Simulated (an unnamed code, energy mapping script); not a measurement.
# NiH2O2 monolayer: exchange couplings from total energies

Aim: the exchange couplings of NiH2O2 monolayer from the energies of a few collinear orders, and the ordering temperature that they give.

Method: PBE with U = 18 eV on Ni d, ortho-atomic projectors; plane waves, U on orthogonalised atomic orbitals unless named otherwise, collinear spin, no spin–orbit coupling, in the unnamed code.

In doubt: warnings of the run leave room for a lower electronic state (step 4), so energies may not be the lowest and differences between runs may mislead.

**1. The starting structure**

The cell holds 5 atoms: 1 Ni, 2 O and 2 H. Its edges and angles: a = 3.127 Å, b = 3.127 Å, c = 19.179 Å, α = 90.0°, β = 90.0°, γ = 120.0°. It derives from NiH2O2. one layer cut from the bulk crystal, unrelaxed, 15 A of vacuum. Vacuum lies along c.

Structure file:

```cif
data_structure
_symmetry_space_group_name_H-M 'P 1'
_symmetry_Int_Tables_number 1
_cell_length_a 3.1268
_cell_length_b 3.1268
_cell_length_c 19.1795
_cell_angle_alpha 90.000
_cell_angle_beta 90.000
_cell_angle_gamma 120.000
_cell_volume 162.39
loop_
_atom_site_label
_atom_site_type_symbol
_atom_site_fract_x
_atom_site_fract_y
_atom_site_fract_z
_atom_site_occupancy
Ni1 Ni 0.00000 0.00000 0.50000 1
O2 O 0.66667 0.33333 0.55171 1
O3 O 0.33333 0.66667 0.44829 1
H4 H 0.33333 0.66667 0.39104 1
H5 H 0.66667 0.33333 0.60896 1
```

A Hubbard U penalises fractional filling of the shell. It raises the cost of virtual hops to the neighbours, so couplings that rest on such hops usually weaken.

**2. Run 1 (parallel; cell A, 10 atoms)**

Each cell gets its own parallel run on the same mesh, so that most of the mesh error cancels in the differences.

File input.yaml:

```yaml
crystal:
  lattice:
    - [3.126799866, 0.0, 0.0]
    - [-3.126799866, 5.415776232, 0.0]
    - [0.0, 0.0, 19.179484]
  atoms:
    - { symbol: Ni, position: [0.0, 0.0, 0.5], spin: 2.0 }
    - { symbol: Ni, position: [0.0, 0.5, 0.5], spin: 2.0 }
    - { symbol: O, position: [0.666666667, 0.166666666, 0.551705] }
    - { symbol: O, position: [0.666666667, 0.666666667, 0.551705] }
    - { symbol: O, position: [0.333333333, 0.333333334, 0.448295] }
    - { symbol: O, position: [0.333333333, 0.833333333, 0.448295] }
    - { symbol: H, position: [0.333333333, 0.333333334, 0.391043] }
    - { symbol: H, position: [0.333333333, 0.833333333, 0.391043] }
    - { symbol: H, position: [0.666666667, 0.166666666, 0.608957] }
    - { symbol: H, position: [0.666666667, 0.666666667, 0.608957] }
magnetization:
  spin_polarized: true
kpoints:
  mp_grid: { grid: [10, 5, 1] }
hamiltonian:
  xc: pbe
  hubbard:
    sites: [{ species: Ni, l: d, u_eff: 18.0 }]
    projectors: ortho-atomic
scf:
  occupations: { method: fermi_dirac, width: 0.05 }
  max_iter: 50
output:
  eigenvalues: true
```

On the command line:

```console
> dft run input.yaml --threads 4 --pin off --max-ram 8192MiB --backend cpu --events-out ev --progress --plain --runs-dir out
```

Numbers of over 12 decimals in the logs are rounded to 6 here.

The log of the run:

```text
Engine: dft, aarch64-unknown-linux-gnu
Pseudopotentials: kind: paw
Pseudopotential: Ni, paw, valence charge 18, recommended cutoff 420 eV (normal), Ni.paw
Pseudopotential: O, paw, valence charge 6, recommended cutoff 420 eV (normal), O.paw
Pseudopotential: H, paw, valence charge 1, recommended cutoff 420 eV (normal), H.paw
Functional definition: PBE
  parameter kappa = 0.804
  parameter beta = 0.066725
  exchange = pbe_x(kappa = kappa, mu = beta*pi^2/3)
  correlation = pbe_c(beta = beta)
Crystal: 10 atoms, lattice volume = 324.786 Å³
Basis set: ecut = 420 eV, 6361 PW (Γ)
Bands: 44, of which v1, the nominal top of the filled ones, is band 32 counted from 1 (31 counted from 0)
Symmetry: 8 space group operations
Space group: P-3m1 (ITA 164), of the structure as read, at distance tolerance 6.9e-5 Å
Magnetic group: BNS 164.85 (UNI 1315), of the structure as read, at distance tolerance 6.9e-5 Å
k-points: 18 of 50
Non-local potential: Ni, projectors of the file, l = 0: 3, l = 1: 2, l = 2: 3, l = 3: 1
Non-local potential: O, projectors of the file, l = 0: 2, l = 1: 2, l = 2: 1
Non-local potential: H, projectors of the file, l = 0: 2, l = 1: 1
PAW form: soft (Blöchl's): semilocal exchange-correlation on the pseudo side does not see the compensation charge
PAW one-centre angular grid: Ni, 590 points (default); XC on 64 Gauss nodes
PAW one-centre angular grid: O, 110 points (default); XC on 64 Gauss nodes
PAW one-centre angular grid: H, 110 points (default); XC on 64 Gauss nodes
Initial density: superposition of atomic densities (neutral atoms: chi_scale 0, normalization atom)
Starting moments: Σ|m| = 4 μB on 2 of 10 sites
Initial wavefunctions: pseudopotential atomic-orbital guess
Functional: x = pbe(κ = 0.804, μ = 0.219515), c = pbe(β = 0.066725)
SCF iter   1: F=—  HF=-13994.024691 eV  |F-HF|=—  |Δ(HF+E_count)|=         —  Δρ=4.19e-2 (↑4.04e-2 ↓4.19e-2)  dr2=1.92e1  dr2_m=1.15e0  M=4.000 μB ∫|m|=4.035 μB  β_m=0.30  ethr=3.10e-3  ⟨swp⟩=7.7  Hψ=7231  notcnv=0  defer=4
preconditioner: auto → Resta (q_TF=auto, 2.081 Å⁻¹)  ε∞=1.9  [insulator: Δε(μ)=0.976 eV  Ē_g=15.263 eV  σ=0.050 eV  W_gap=1.00  n_scr=40 (ndim 8)  ℏωp=14.3 eV  f_vac=0.674  D(μ)=0.00/eV (n_scr^D=0)  ε∞_Penn≈1.9  vacuum switching on, ρ_ref=1.7e-2 e/Å³]
spin=Collinear: Resta preconditioning applied to the charge; magnetization (m = ρ↑ − ρ↓) channel mixes plain (no charge-response kernel on spin).
SCF iter   2: F=—  HF=-13995.530661 eV  |F-HF|=—  |Δ(HF+E_count)|=    1.51e0  Δρ=2.62e-2 (↑1.74e-2 ↓2.62e-2)  dr2=3.36e0  dr2_m=4.68e-1  M=4.000 μB ∫|m|=4.056 μB  β_m=0.30  ethr=3.10e-3  ⟨swp⟩=3.1  Hψ=3223  notcnv=0  defer=174
SCF iter   3: F=—  HF=-13999.076268 eV  |F-HF|=—  |Δ(HF+E_count)|=    3.55e0  Δρ=1.97e-2 (↑1.04e-2 ↓1.97e-2)  dr2=6.10e-1  dr2_m=2.87e-1  M=4.000 μB ∫|m|=4.051 μB  β_m=1.00  ethr=3.10e-3  ⟨swp⟩=2.8  Hψ=2531  notcnv=0  defer=208
SCF iter   4: F=—  HF=-14001.558826 eV  |F-HF|=—  |Δ(HF+E_count)|=    2.48e0  Δρ=9.47e-3 (↑6.20e-3 ↓9.47e-3)  dr2=3.15e-1  dr2_m=3.42e-2  M=4.000 μB ∫|m|=4.078 μB  β_m=1.00  ethr=9.53e-4  ⟨swp⟩=3.6  Hψ=3134  notcnv=0  defer=200
SCF iter   5: F=—  HF=-14003.167229 eV  |F-HF|=—  |Δ(HF+E_count)|=    1.61e0  Δρ=2.11e-3 (↑2.11e-3 ↓1.93e-3)  dr2=1.10e-2  dr2_m=6.75e-3  M=4.000 μB ∫|m|=4.069 μB  β_m=1.00  ethr=4.93e-4  ⟨swp⟩=3.1  Hψ=2776  notcnv=0  defer=203
SCF iter   6: F=—  HF=-14004.161784 eV  |F-HF|=—  |Δ(HF+E_count)|=   9.95e-1  Δρ=2.80e-3 (↑7.06e-4 ↓2.80e-3)  dr2=3.54e-2  dr2_m=5.08e-3  M=4.000 μB ∫|m|=4.065 μB  β_m=0.30  ethr=1.72e-5  ⟨swp⟩=2.5  Hψ=3055  notcnv=0  defer=230
Mixer restart at iter 6: flushing history
spin-set hold released at iteration 6 (site moments contracting): the magnetisation degrees of freedom join the quasi-Newton model from the next iteration; the mixer history was flushed
SCF iter   7: F=—  HF=-14004.756566 eV  |F-HF|=—  |Δ(HF+E_count)|=   5.95e-1  Δρ=2.79e-3 (↑8.98e-4 ↓2.79e-3)  dr2=2.62e-2  dr2_m=7.84e-3  M=4.000 μB ∫|m|=4.064 μB  β_m=0.65  ethr=1.72e-5  ⟨swp⟩=2.8  Hψ=2683  notcnv=0  defer=230
SCF iter   8: F=—  HF=-14005.502541 eV  |F-HF|=—  |Δ(HF+E_count)|=   7.46e-1  Δρ=8.81e-4 (↑8.81e-4 ↓4.51e-4)  dr2=1.99e-3  dr2_m=8.44e-4  M=4.000 μB ∫|m|=4.058 μB  β_m=0.69  ethr=1.72e-5  ⟨swp⟩=3.3  Hψ=3404  notcnv=0  defer=210
SCF iter   9: F=—  HF=-14005.506083 eV  |F-HF|=—  |Δ(HF+E_count)|=   3.54e-3  Δρ=5.03e-4 (↑2.08e-4 ↓5.03e-4)  dr2=6.22e-4  dr2_m=2.61e-4  M=4.000 μB ∫|m|=4.057 μB  β_m=0.69  ethr=3.11e-6  ⟨swp⟩=2.2  Hψ=2890  notcnv=0  defer=210
SCF iter  10: F=—  HF=-14005.506263 eV  |F-HF|=—  |Δ(HF+E_count)|=   1.80e-4  Δρ=2.25e-4 (↑2.25e-4 ↓1.86e-4)  dr2=8.64e-5  dr2_m=7.90e-5  M=4.000 μB ∫|m|=4.057 μB  β_m=0.77  ethr=9.72e-7  ⟨swp⟩=2.5  Hψ=2723  notcnv=0  defer=210
SCF iter  11: F=—  HF=-14005.506524 eV  |F-HF|=—  |Δ(HF+E_count)|=   2.61e-4  Δρ=1.54e-4 (↑4.11e-5 ↓1.54e-4)  dr2=5.55e-5  dr2_m=1.51e-5  M=4.000 μB ∫|m|=4.056 μB  β_m=0.89  ethr=1.35e-7  ⟨swp⟩=2.5  Hψ=2863  notcnv=0  defer=210
SCF iter  12: F=—  HF=-14005.506798 eV  |F-HF|=—  |Δ(HF+E_count)|=   2.73e-4  Δρ=1.59e-4 (↑7.50e-5 ↓1.59e-4)  dr2=1.06e-4  dr2_m=1.18e-5  M=4.000 μB ∫|m|=4.056 μB  β_m=0.94  ethr=8.68e-8  ⟨swp⟩=3.0  Hψ=2734  notcnv=0  defer=210
SCF iter  13: F=—  HF=-14005.507062 eV  |F-HF|=—  |Δ(HF+E_count)|=   2.64e-4  Δρ=1.39e-4 (↑1.39e-4 ↓1.12e-4)  dr2=1.03e-4  dr2_m=7.35e-6  M=4.000 μB ∫|m|=4.056 μB  β_m=0.86  ethr=8.68e-8  ⟨swp⟩=3.0  Hψ=2884  notcnv=0  defer=210
SCF iter  14: F=—  HF=-14005.507243 eV  |F-HF|=—  |Δ(HF+E_count)|=   1.81e-4  Δρ=2.81e-5 (↑2.18e-5 ↓2.81e-5)  dr2=1.03e-6  dr2_m=1.51e-6  M=4.000 μB ∫|m|=4.056 μB  β_m=0.93  ethr=8.68e-8  ⟨swp⟩=2.5  Hψ=2844  notcnv=0  defer=210
SCF iter  15: F=—  HF=-14005.507251 eV  |F-HF|=—  |Δ(HF+E_count)|=   8.34e-6  Δρ=8.08e-6 (↑7.42e-6 ↓8.08e-6)  dr2=9.20e-8  dr2_m=1.35e-7  M=4.000 μB ∫|m|=4.056 μB  β_m=0.95  ethr=1.56e-10  ⟨swp⟩=15.9  Hψ=10364  notcnv=0
SCF iter  16: F=-14005.507251 eV  HF=-14005.507251 eV  |F-HF|=3.45e-9  |Δ(HF+E_count)|=   1.32e-7  Δρ=1.50e-6 (↑1.04e-6 ↓1.50e-6)  dr2=1.54e-9  dr2_m=3.91e-9  M=4.000 μB ∫|m|=4.056 μB  ethr=1.44e-10  ⟨swp⟩=4.5  Hψ=4456  notcnv=0
SCF 1 converged in 16 iterations: F = -14005.507251 eV  dr2 = 1.54e-9
  greatest PAW one-centre occupation: 1.002 electrons in one spin orbital (limit 2), on the Ni atom at site 1 (counted from 0), in its partial waves of l = 1
SCF converged after 16 iterations
Magnetization: 4.0000 μB (34.0000 up, 30.0000 down)
Absolute magnetization: 4.0520 μB (∫|ρ↑−ρ↓|, with the PAW one-centre terms)
Spin contamination: 0.0033 ħ² per cell (⟨S²⟩ above its minimum at these occupations)
Per-site moments (μB) at R_I (Å): [(1.847886, 0.849628), (1.847886, 0.849628), (0.011564, 0.452951), (0.011564, 0.452951), (0.011564, 0.452951), (0.011564, 0.452951), (0.00116395, 0.452951), (0.00116395, 0.452951), (0.00116395, 0.452951), (0.00116395, 0.452951)]
Free energy (F): -14005.507251 eV
Harris-Foulkes:  -14005.507251 eV  (|F-HF|=3.45e-9)
Internal energy: -14005.507251 eV  (E = F + TS)
E sigma→0 (E₀):  -14005.507251 eV
Fermi energy:    -0.348177 eV
--- Per-component energies (eV) ---
  E_band       = -1646.566478
  E_kinetic    = 1290.294597
  E_local      = -59628.181810  (includes V_loc(G=0)·N_el)
  E_nonlocal   = 1476.062651
  E_hartree    = 28584.586231
  E_xc         = -490.988572
  E_vxc        = -628.647221  (∫ρ·V_xc dr)
  E_hubbard    = 1.913355  (on-site DFT+U / exact-exchange correction)
  E_vhub       = -141.802321  (the Hubbard potential's part of the band-sum identity)
  E_paw        = -3889.587197  (= ΣΔE_a)
  E_vpaw       = -1183.471768  (= ΣTr[D̂ρ^β])
  E_aug_tail   = 0.006497  (compensation charges beyond the density's cutoff)
  E_ewald      = 18650.386996
  E_smearing   = -0.000000  (= −TS)
  E_closure    = -0.000000  (closes the sum)
  Σ components = -14005.507251   (vs F -14005.507251, Δ=0.00e0)
--- Band table (eV; the first three rows and the last of 36) ---
  k-point 0 ↑: bands = [... 28 lower, -3.4212, -2.1742, -2.1742, -1.5371, -1.5371, -1.4719, 0.6492, 1.3308, ... 8 higher]
  k-point 1 ↑: bands = [... 28 lower, -3.2995, -2.5896, -2.2904, -1.8057, -1.5333, -1.4789, 0.9436, 1.5050, ... 8 higher]
  k-point 2 ↑: bands = [... 28 lower, -3.2447, -2.9839, -2.5986, -2.4870, -1.5188, -1.4972, 1.6281, 2.0055, ... 8 higher]
  k-point 17 ↓: bands = [... 28 lower, -2.8316, -2.8316, 4.1360, 4.1360, 4.2485, 4.2485, 6.2482, 6.2482, ... 8 higher]
Occupation matrices written to <dir>
```

Wall time 11 s (4 threads of Arm Neoverse V2, shared host); peak memory 1 GiB.

The run ends ferromagnetic.

**3. Order 2: compensated +−, cell A of 10 atoms**

This order reverses 4 of the 6 neighbours at 3.13 Å and 4 of the 6 neighbours at 5.42 Å, counted for an average magnetic atom.

input.yaml, as its differences from that of step 2:

```diff
@@ -7,3 +7,3 @@
     - { symbol: Ni, position: [0.0, 0.0, 0.5], spin: 2.0 }
-    - { symbol: Ni, position: [0.0, 0.5, 0.5], spin: 2.0 }
+    - { symbol: Ni, position: [0.0, 0.5, 0.5], spin: -2.0 }
     - { symbol: O, position: [0.666666667, 0.166666666, 0.551705] }
```

The log of the run:

```text
[...]
Crystal: 10 atoms, lattice volume = 324.786 Å³
Basis set: ecut = 420 eV, 6361 PW (Γ)
Bands: 44, of which v1, the nominal top of the filled ones, is band 32 counted from 1 (31 counted from 0)
Symmetry: 4 space group operations
[...]
k-points: 18 of 50
[...]
Starting moments: Σ|m| = 4 μB on 2 of 10 sites
Starting magnetic order: antiferromagnet; a translation exchanges its spin sublattices: spin-degenerate at every k-point
[...]
the translation (0, 0.5, 0) carries every atom to within crystal.symmetry.tolerance of an atom of its element with the starting moment reversed, but both spin channels are solved: the dense FFT box has an odd point count along it
SCF iter   1: F=—  HF=-13994.054126 eV  |F-HF|=—  |Δ(HF+E_count)|=         —  Δρ=4.08e-2 (↑4.08e-2 ↓4.08e-2)  dr2=1.93e1  dr2_m=1.01e0  M=-0.000 μB ∫|m|=3.485 μB  β_m=0.30  ethr=3.10e-3  ⟨swp⟩=6.6  Hψ=6864  notcnv=0  defer=46
[...]
SCF iter  22: F=-14005.508132 eV  HF=-14005.508132 eV  |F-HF|=9.20e-10  |Δ(HF+E_count)|=   5.40e-6  Δρ=1.80e-6 (↑1.80e-6 ↓1.72e-6)  dr2=1.38e-8  dr2_m=3.81e-9  M=0.000 μB ∫|m|=4.028 μB  ethr=1.31e-11  ⟨swp⟩=7.5  Hψ=7153  notcnv=0
SCF 1 converged in 22 iterations: F = -14005.508132 eV  dr2 = 1.38e-8
[...]
Symmetry: 2 space group operations
k-points: 26 of 50
[...]
Starting moments: Σ|m| = 4 μB on 2 of 10 sites; this step starts from the density that it was given
[...]
SCF 2 converged in 3 iterations: F = -14005.508132 eV  dr2 = 5.64e-8
[...]
an SCF along what the orbitals of the run's state read of its open shells (or to have them read: on a GPU, or by another smearing), with 2 of the crystal's symmetry operations given up (26 k-points in place of 18), reached no lower state that the run goes on to. This is no proof of a minimum
SCF converged after 22 iterations
Magnetization: 0.0000 μB (32.0000 up, 32.0000 down)
Absolute magnetization: 4.0246 μB (∫|ρ↑−ρ↓|, with the PAW one-centre terms)
[...]
Per-site moments (μB) at R_I (Å): [(1.847825, 0.849628), (-1.847825, 0.849628), (0.00378063, 0.452951), (-0.00378061, 0.452951), (-0.00378061, 0.452951), (0.00378063, 0.452951), (-0.000289933, 0.452951), (0.000289937, 0.452951), (0.000289937, 0.452951), (-0.000289933, 0.452951)]
Free energy (F): -14005.508132 eV
[...]
Internal energy: -14005.508132 eV  (E = F + TS)
E sigma→0 (E₀):  -14005.508132 eV
Fermi energy:    -0.366167 eV
[...]
--- Band table (eV; the first three rows and the last of 36) ---
  k-point 0 ↑: bands = [... 28 lower, -2.1428, -2.1420, -1.9799, -1.4835, 0.6774, 1.3449, 2.4065, 3.2914, ... 8 higher]
  k-point 1 ↑: bands = [... 28 lower, -2.5523, -2.1965, -2.1669, -1.4897, 0.9670, 1.5101, 2.6217, 3.4812, ... 8 higher]
  k-point 2 ↑: bands = [... 28 lower, -2.6833, -2.6788, -2.2816, -1.4979, 1.6433, 1.9947, 2.5504, 2.7930, ... 8 higher]
  k-point 17 ↓: bands = [... 28 lower, -3.3812, -3.0791, -2.4706, -2.4019, 4.1161, 4.1637, 4.2591, 4.2809, ... 8 higher]
Occupation matrices written to <dir>
```

The job ended after 29 s (4 threads; peak memory 1.8 GiB; 1.9 min of CPU time).

The run ends antiferromagnetic, 0.44 meV a magnetic atom below the parallel order of its cell.

**4. Order 3: parallel, cell B of 15 atoms**

The parallel order again, as the reference for this cell.

File input.yaml:

```yaml
crystal:
  lattice:
    - [0.0, 5.415776232, 0.0]
    - [-4.690199799, 8.123664348, 0.0]
    - [0.0, 0.0, 19.179484]
  atoms:
    - { symbol: Ni, position: [0.0, 0.0, 0.5], spin: 2.0 }
    - { symbol: Ni, position: [0.0, 0.333333333, 0.5], spin: 2.0 }
    - { symbol: Ni, position: [0.0, 0.666666667, 0.5], spin: 2.0 }
    - { symbol: O, position: [0.666666667, 0.666666666, 0.551705] }
    - { symbol: O, position: [0.666666667, 0.0, 0.551705] }
    - { symbol: O, position: [0.666666667, 0.333333333, 0.551705] }
    - { symbol: O, position: [0.333333333, 0.0, 0.448295] }
    - { symbol: O, position: [0.333333333, 0.333333334, 0.448295] }
    - { symbol: O, position: [0.333333333, 0.666666667, 0.448295] }
    - { symbol: H, position: [0.333333333, 0.0, 0.391043] }
    - { symbol: H, position: [0.333333333, 0.333333334, 0.391043] }
    - { symbol: H, position: [0.333333333, 0.666666667, 0.391043] }
    - { symbol: H, position: [0.666666667, 0.666666666, 0.608957] }
    - { symbol: H, position: [0.666666667, 0.0, 0.608957] }
    - { symbol: H, position: [0.666666667, 0.333333333, 0.608957] }
magnetization:
  spin_polarized: true
kpoints:
  mp_grid: { grid: [9, 9, 1] }
hamiltonian:
  xc: pbe
  hubbard:
    sites: [{ species: Ni, l: d, u_eff: 18.0 }]
    projectors: ortho-atomic
scf:
  occupations: { method: fermi_dirac, width: 0.05 }
  max_iter: 50
output:
  eigenvalues: true
```

The log of the run:

```text
[...]
Crystal: 15 atoms, lattice volume = 487.179 Å³
Basis set: ecut = 420 eV, 9467 PW (Γ)
Bands: 66, of which v1, the nominal top of the filled ones, is band 48 counted from 1 (47 counted from 0)
Symmetry: 36 space group operations
[...]
k-points: 12 of 81
[...]
Starting moments: Σ|m| = 6 μB on 3 of 15 sites
[...]
k-point 1 ↑: bands = [... 44 lower, -2.8273, -2.7923, -2.6150, -2.3577, -2.2285, -1.6357, -1.5457, 0.7774, ... 14 higher]
  k-point 2 ↑: bands = [... 44 lower, -2.7809, -2.6403, -2.6034, -2.4460, -2.1677, -1.8251, -1.6190, 1.1107, ... 14 higher]
  k-point 11 ↓: bands = [... 44 lower, -2.3361, 2.9073, 2.9073, 2.9073, 3.1015, 3.1015, 3.1015, 4.6938, ... 14 higher]
Occupation matrices written to <dir>
[key lines of the parts left out:]
SCF converged after 16 iterations
Magnetization: 6.0000 μB (51.0000 up, 45.0000 down)
Free energy (F): -21008.261152 eV
Fermi energy:    -0.341495 eV
```

Wall time 18 s (4 threads); peak memory 1.6 GiB; 69 s of CPU time.

The run ends ferromagnetic. For each magnetic atom its energy differs from the parallel run of the first cell by -0.09 meV, an error that one common reference would have brought in.

**5. Order 4: uncompensated ++−, cell B of 15 atoms**

This order reverses 4 of the 6 neighbours at 3.13 Å and 0 of the 6 neighbours at 5.42 Å, counted for an average magnetic atom.

input.yaml, as its differences from that of step 4:

```diff
@@ -8,3 +8,3 @@
     - { symbol: Ni, position: [0.0, 0.333333333, 0.5], spin: 2.0 }
-    - { symbol: Ni, position: [0.0, 0.666666667, 0.5], spin: 2.0 }
+    - { symbol: Ni, position: [0.0, 0.666666667, 0.5], spin: -2.0 }
     - { symbol: O, position: [0.666666667, 0.666666666, 0.551705] }
```

The log of the run:

```text
[...]
Crystal: 15 atoms, lattice volume = 487.179 Å³
Basis set: ecut = 420 eV, 9467 PW (Γ)
Bands: 66, of which v1, the nominal top of the filled ones, is band 48 counted from 1 (47 counted from 0)
Symmetry: 12 space group operations
[...]
k-points: 12 of 81
[...]
Starting moments: Σ|m| = 6 μB on 3 of 15 sites
[...]
k-point 1 ↑: bands = [... 44 lower, -2.7020, -2.3368, -2.2132, -1.8285, -1.7753, 0.7943, 1.4091, 2.4957, ... 14 higher]
  k-point 2 ↑: bands = [... 44 lower, -2.7446, -2.4709, -2.3035, -1.9066, -1.8385, 1.1232, 1.6147, 2.7591, ... 14 higher]
  k-point 11 ↓: bands = [... 44 lower, -2.3457, -1.8664, -1.8664, 2.8947, 2.8947, 2.8974, 3.0919, 3.1326, ... 14 higher]
Occupation matrices written to <dir>
[key lines of the parts left out:]
SCF converged after 17 iterations
Magnetization: 2.0000 μB (49.0000 up, 47.0000 down)
Free energy (F): -21008.263444 eV
Fermi energy:    -0.384514 eV
```

Elapsed: 22 s, on 4 threads; peak memory 1.6 GiB; 86 s of CPU time.

The run ends ferrimagnetic, 0.76 meV a magnetic atom below the parallel order of its cell.

(Continued in part 2 of 2.)

[Logs and program files are shortened in this print: banners, set-up blocks, solver, clock and traceback lines can be left out without a mark of their own.]

[Logs are printed without paths, hosts, clocks, repeated set-up lines and the standing remarks that a program may print on its own settings, such as how far it seeks lower states.]

[Hosts, paths, dates, database ids (printed as entryN), source tags and the programs' standing remarks are cut or masked in the printed files.]

[Where a cell is said to come from a database of computed structures, the database is the Materials Project.]
